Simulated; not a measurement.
# Simulated STM of Pd(110)-(3x1)-Sb surface alloy, part 2 of 2

Wanted: filled- and empty-state images of Pd(110)-(3x1)-Sb surface alloy.

Plane-wave DFT, PBE, built-in PAW (the session's first sound run).

So far, work function, upper face (eV): step 2 (relaxing the slab) 4.59.

## (3) Band densities for the images (continued)

Band density in the cb plane at fractional x = 0.000, with atoms of Pd and Sb within 0.2 Å of it.

Ten steps, logarithmic in the rise over the least value, from '0' (0.0 Å⁻³) to '9' (1.8 Å⁻³), each cell a mean:
```
00001368998513688863147988632000000000000000
00001246776311467642125776421000000000000000
00001123433100233321012443210000000000000000
00000122221100111110001221100000000000000000
00001234443200234321000111110000000000000000
00001357776411467642110112211000000000000000
00002469998521578763210111221000000000000000
00002479999621578863211111221000000000000000
00001357887411467752110112221000000000000000
00001234554201244421000111110000000000000000
00000122221100111110001111100000000000000000
00000123332100123321012343210000000000000000
00001246775311466642125676421000000000000000
00001368998512688863147888631000000000000000
00001369998523789973148999742000000000000000
00001368887412688863136888631000000000000000
00001245665311356541014565321000000000000000
00000123322100122210001222110000000000000000
00000122222100122210001221110000000000000000
00001235554201355531013554321000000000000000
00001358887412588862136787531000000000000000
00001369998523789973148999742000000000000000
```
Columns run along c (16.0 Å, from fractional 0.24 to 0.94 of the cell), rows up along b (8.3 Å). Atoms in or near the plane, at fractional coordinates: Pd at (0.37, 0.00), Pd at (0.37, 0.33), Pd at (0.37, 0.67), Pd at (0.50, 0.00), Pd at (0.50, 0.33), Pd at (0.50, 0.67), Pd at (0.62, 0.00), Pd at (0.62, 0.33), Sb at (0.62, 0.67).

By hand: a state at energy E under a flat barrier decays with κ = 0.512 √(barrier in eV) Å⁻¹. For the window at +0.1 V the mean barrier is 4.60 − (+0.05) = 4.55 eV, so κ = 1.09 Å⁻¹ for states at the zone centre; the fit gives 1.12 Å⁻¹. It is larger, as for states with momentum along the surface, which decay faster.

Over the biases and setpoints the corrugation runs from 0.13 to 0.58 Å.

## (4) Varying the input

A run with a changed input: it repeats the earlier run that gave the images with kpoints.mp_grid.grid from [16, 8, 1] to [4, 2, 1]; its output block differs too.

Contents of input.yaml:

```yaml
crystal:
  lattice:
    - [3.89, 0.0, 0.0]
    - [0.0, 8.2519361364, 0.0]
    - [0.0, 0.0, 22.8012907576]
  atoms:
    - { symbol: Pd, position: [0.0, 1.7e-09, 0.3727859133] }
    - { symbol: Pd, position: [0.0, 0.3333333317, 0.3727859133] }
    - { symbol: Pd, position: [0.0, 0.6666666667, 0.3727859133] }
    - { symbol: Pd, position: [0.5, 0.1666666667, 0.4331036692] }
    - { symbol: Pd, position: [0.5, 0.5000000017, 0.4331036692] }
    - { symbol: Pd, position: [0.5, 0.8333333317, 0.4331036692] }
    - { symbol: Pd, position: [0.0, 0.0015662661, 0.4955258844] }
    - { symbol: Pd, position: [0.0, 0.3317670672, 0.4955258844] }
    - { symbol: Pd, position: [0.0, 0.6666666667, 0.4954540998] }
    - { symbol: Pd, position: [0.5, 0.1666666667, 0.5601390613] }
    - { symbol: Pd, position: [0.5, 0.4988954266, 0.5606894866] }
    - { symbol: Pd, position: [0.5, 0.8344379068, 0.5606894866] }
    - { symbol: Pd, position: [0.0, -0.0012273039, 0.6192751061] }
    - { symbol: Pd, position: [0.0, 0.3345606373, 0.6192751061] }
    - { symbol: Sb, position: [0.0, 0.6666666667, 0.6167999074] }
kpoints:
  mp_grid: { grid: [4, 2, 1] }
hamiltonian:
  xc: pbe
scf:
  occupations: { method: fermi_dirac, width: 0.05 }
  convergence: { dr2_threshold: 1.0e-09 }
  n_extra_bands: 30
efield:
  axis: 3
  dipole_correction: true
  ramp_position: 0.97
  ramp_width: 0.06
output:
  band_densities: [{ e_range: [-0.5, 0] }, { e_range: [0, 0.5] }]
  write_potential: true
  write_density: true
  volumetric_format: npy
```

Started as:

```
> dft run input.yaml --threads 4 --pin off --max-ram 6144MiB --backend cpu --events-out ev --progress --plain --runs-dir out
```

Elapsed: 21 s, on 4 threads of Intel Xeon Platinum 8488C (Sapphire Rapids), shared host; peak memory 2.2 GiB.

```tsv
quantity	this run	earlier run	difference
work function, upper face (eV)	4.597	4.604	-0.0070
work function, lower face (eV)	4.856	4.886	-0.030
dipole along the normal (e·Å)	0.04593	0.05005	-0.0041
decay constant at -0.5 V (Å⁻¹)	1.190	1.193	-0.0036
corrugation at -0.5 V, setpoint from 3 Å (Å)	0.4947	0.5602	-0.065
decay constant at +0.5 V (Å⁻¹)	1.087	1.110	-0.023
corrugation at +0.5 V, setpoint from 3 Å (Å)	0.4309	0.3987	0.032
```

What moves beyond 0.01 in its unit (for the dipole 0.5 % and 5e-5 e·Å, for corrugations under 0.1 Å a tenth of their size): dipole along the normal (-0.00412 e·Å), corrugation at -0.5 V, setpoint from 3 Å (-0.0655 Å), corrugation at +0.5 V, setpoint from 3 Å (+0.0322 Å), work function, lower face (-0.0302 eV) and decay constant at +0.5 V (-0.0231 Å⁻¹).

The change shows in the results, which are not taken further.

## (5) A changed input

Another changed input: it repeats the earlier run that gave the images with kpoints.mp_grid.grid from [16, 8, 1] to [5, 3, 1]; its output block differs too.

Changes to input.yaml since step 4:

```diff
@@ -22,3 +22,3 @@
 kpoints:
-  mp_grid: { grid: [4, 2, 1] }
+  mp_grid: { grid: [5, 3, 1] }
 hamiltonian:
```

Wall time 29 s (4 threads); peak memory 2.7 GiB; 1.8 min of CPU time.

```tsv
quantity	this run	earlier run	difference
work function, upper face (eV)	4.601	4.604	-0.0023
work function, lower face (eV)	4.885	4.886	-5.2e-4
dipole along the normal (e·Å)	0.05036	0.05005	3.1e-4
decay constant at -0.5 V (Å⁻¹)	1.190	1.193	-0.0032
corrugation at -0.5 V, setpoint from 3 Å (Å)	0.5519	0.5602	-0.0083
decay constant at +0.5 V (Å⁻¹)	1.116	1.110	0.0055
corrugation at +0.5 V, setpoint from 3 Å (Å)	0.5238	0.3987	0.13
```

What moves beyond 0.01 in its unit (for the dipole 0.5 % and 5e-5 e·Å, for corrugations under 0.1 Å a tenth of their size): corrugation at +0.5 V, setpoint from 3 Å (+0.125 Å) and dipole along the normal (+0.000308 e·Å).

The change shows in the results, which are not taken further.

## (6) Summary of results

* work function: 4.60 eV
* filled states, sample bias -0.1 V, setpoint the mean density at 3 Å: corrugation 0.58 Å, highest over Sb
* filled states, sample bias -0.1 V, setpoint the mean density at 5 Å: corrugation 0.20 Å, highest over Sb
* filled states, sample bias -0.5 V, setpoint the mean density at 3 Å: corrugation 0.56 Å, highest over Sb
* filled states, sample bias -0.5 V, setpoint the mean density at 5 Å: corrugation 0.28 Å, highest over Sb
* filled states, sample bias -1 V, setpoint the mean density at 3 Å: corrugation 0.49 Å, highest over Pd
* filled states, sample bias -1 V, setpoint the mean density at 5 Å: corrugation 0.13 Å, highest over Pd
* empty states, sample bias +0.1 V, setpoint the mean density at 3 Å: corrugation 0.55 Å, highest over Sb
* empty states, sample bias +0.1 V, setpoint the mean density at 5 Å: corrugation 0.13 Å, highest over Sb
* empty states, sample bias +0.5 V, setpoint the mean density at 3 Å: corrugation 0.40 Å, highest over Pd
* empty states, sample bias +0.5 V, setpoint the mean density at 5 Å: corrugation 0.22 Å, highest over Pd
* empty states, sample bias +1 V, setpoint the mean density at 3 Å: corrugation 0.55 Å, highest 0.7 Å off the nearest upper atom (Pd)
* empty states, sample bias +1 V, setpoint the mean density at 5 Å: corrugation 0.50 Å, highest 1.4 Å off the nearest upper atom (Pd)

What this shows: The bright spots lie over Sb or, by bias and height, over Pd in the filled states and over Sb or, by bias and height, over Pd or, by bias and height, over a point to the side of Pd or, by bias and height, over a site between the upper atoms in the empty states, with corrugations from 0.13 to 0.58 Å. Between 3 and 5 Å the density falls as exp(−2κz) with κ from 1.09 to 1.22 Å⁻¹, so the current drops by a factor of 8.8 to 11 per ångström. Windows of 0.1 eV or less hold few states of the mesh, so their images are sensitive to sampling. The Tersoff-Hamann model takes an s-wave tip and leaves out forces between tip and sample. The in-plane cell was held at the value typed in, not relaxed. Spin-orbit coupling is left out, which matters for the bands of elements this heavy.

[Logs are printed without paths, hosts, clocks, repeated set-up lines and the standing remarks that a program may print on its own settings, such as how far it seeks lower states.]

[Hosts, paths, dates, database ids (printed as entryN), source tags and the programs' standing remarks are cut or masked in the printed files.]
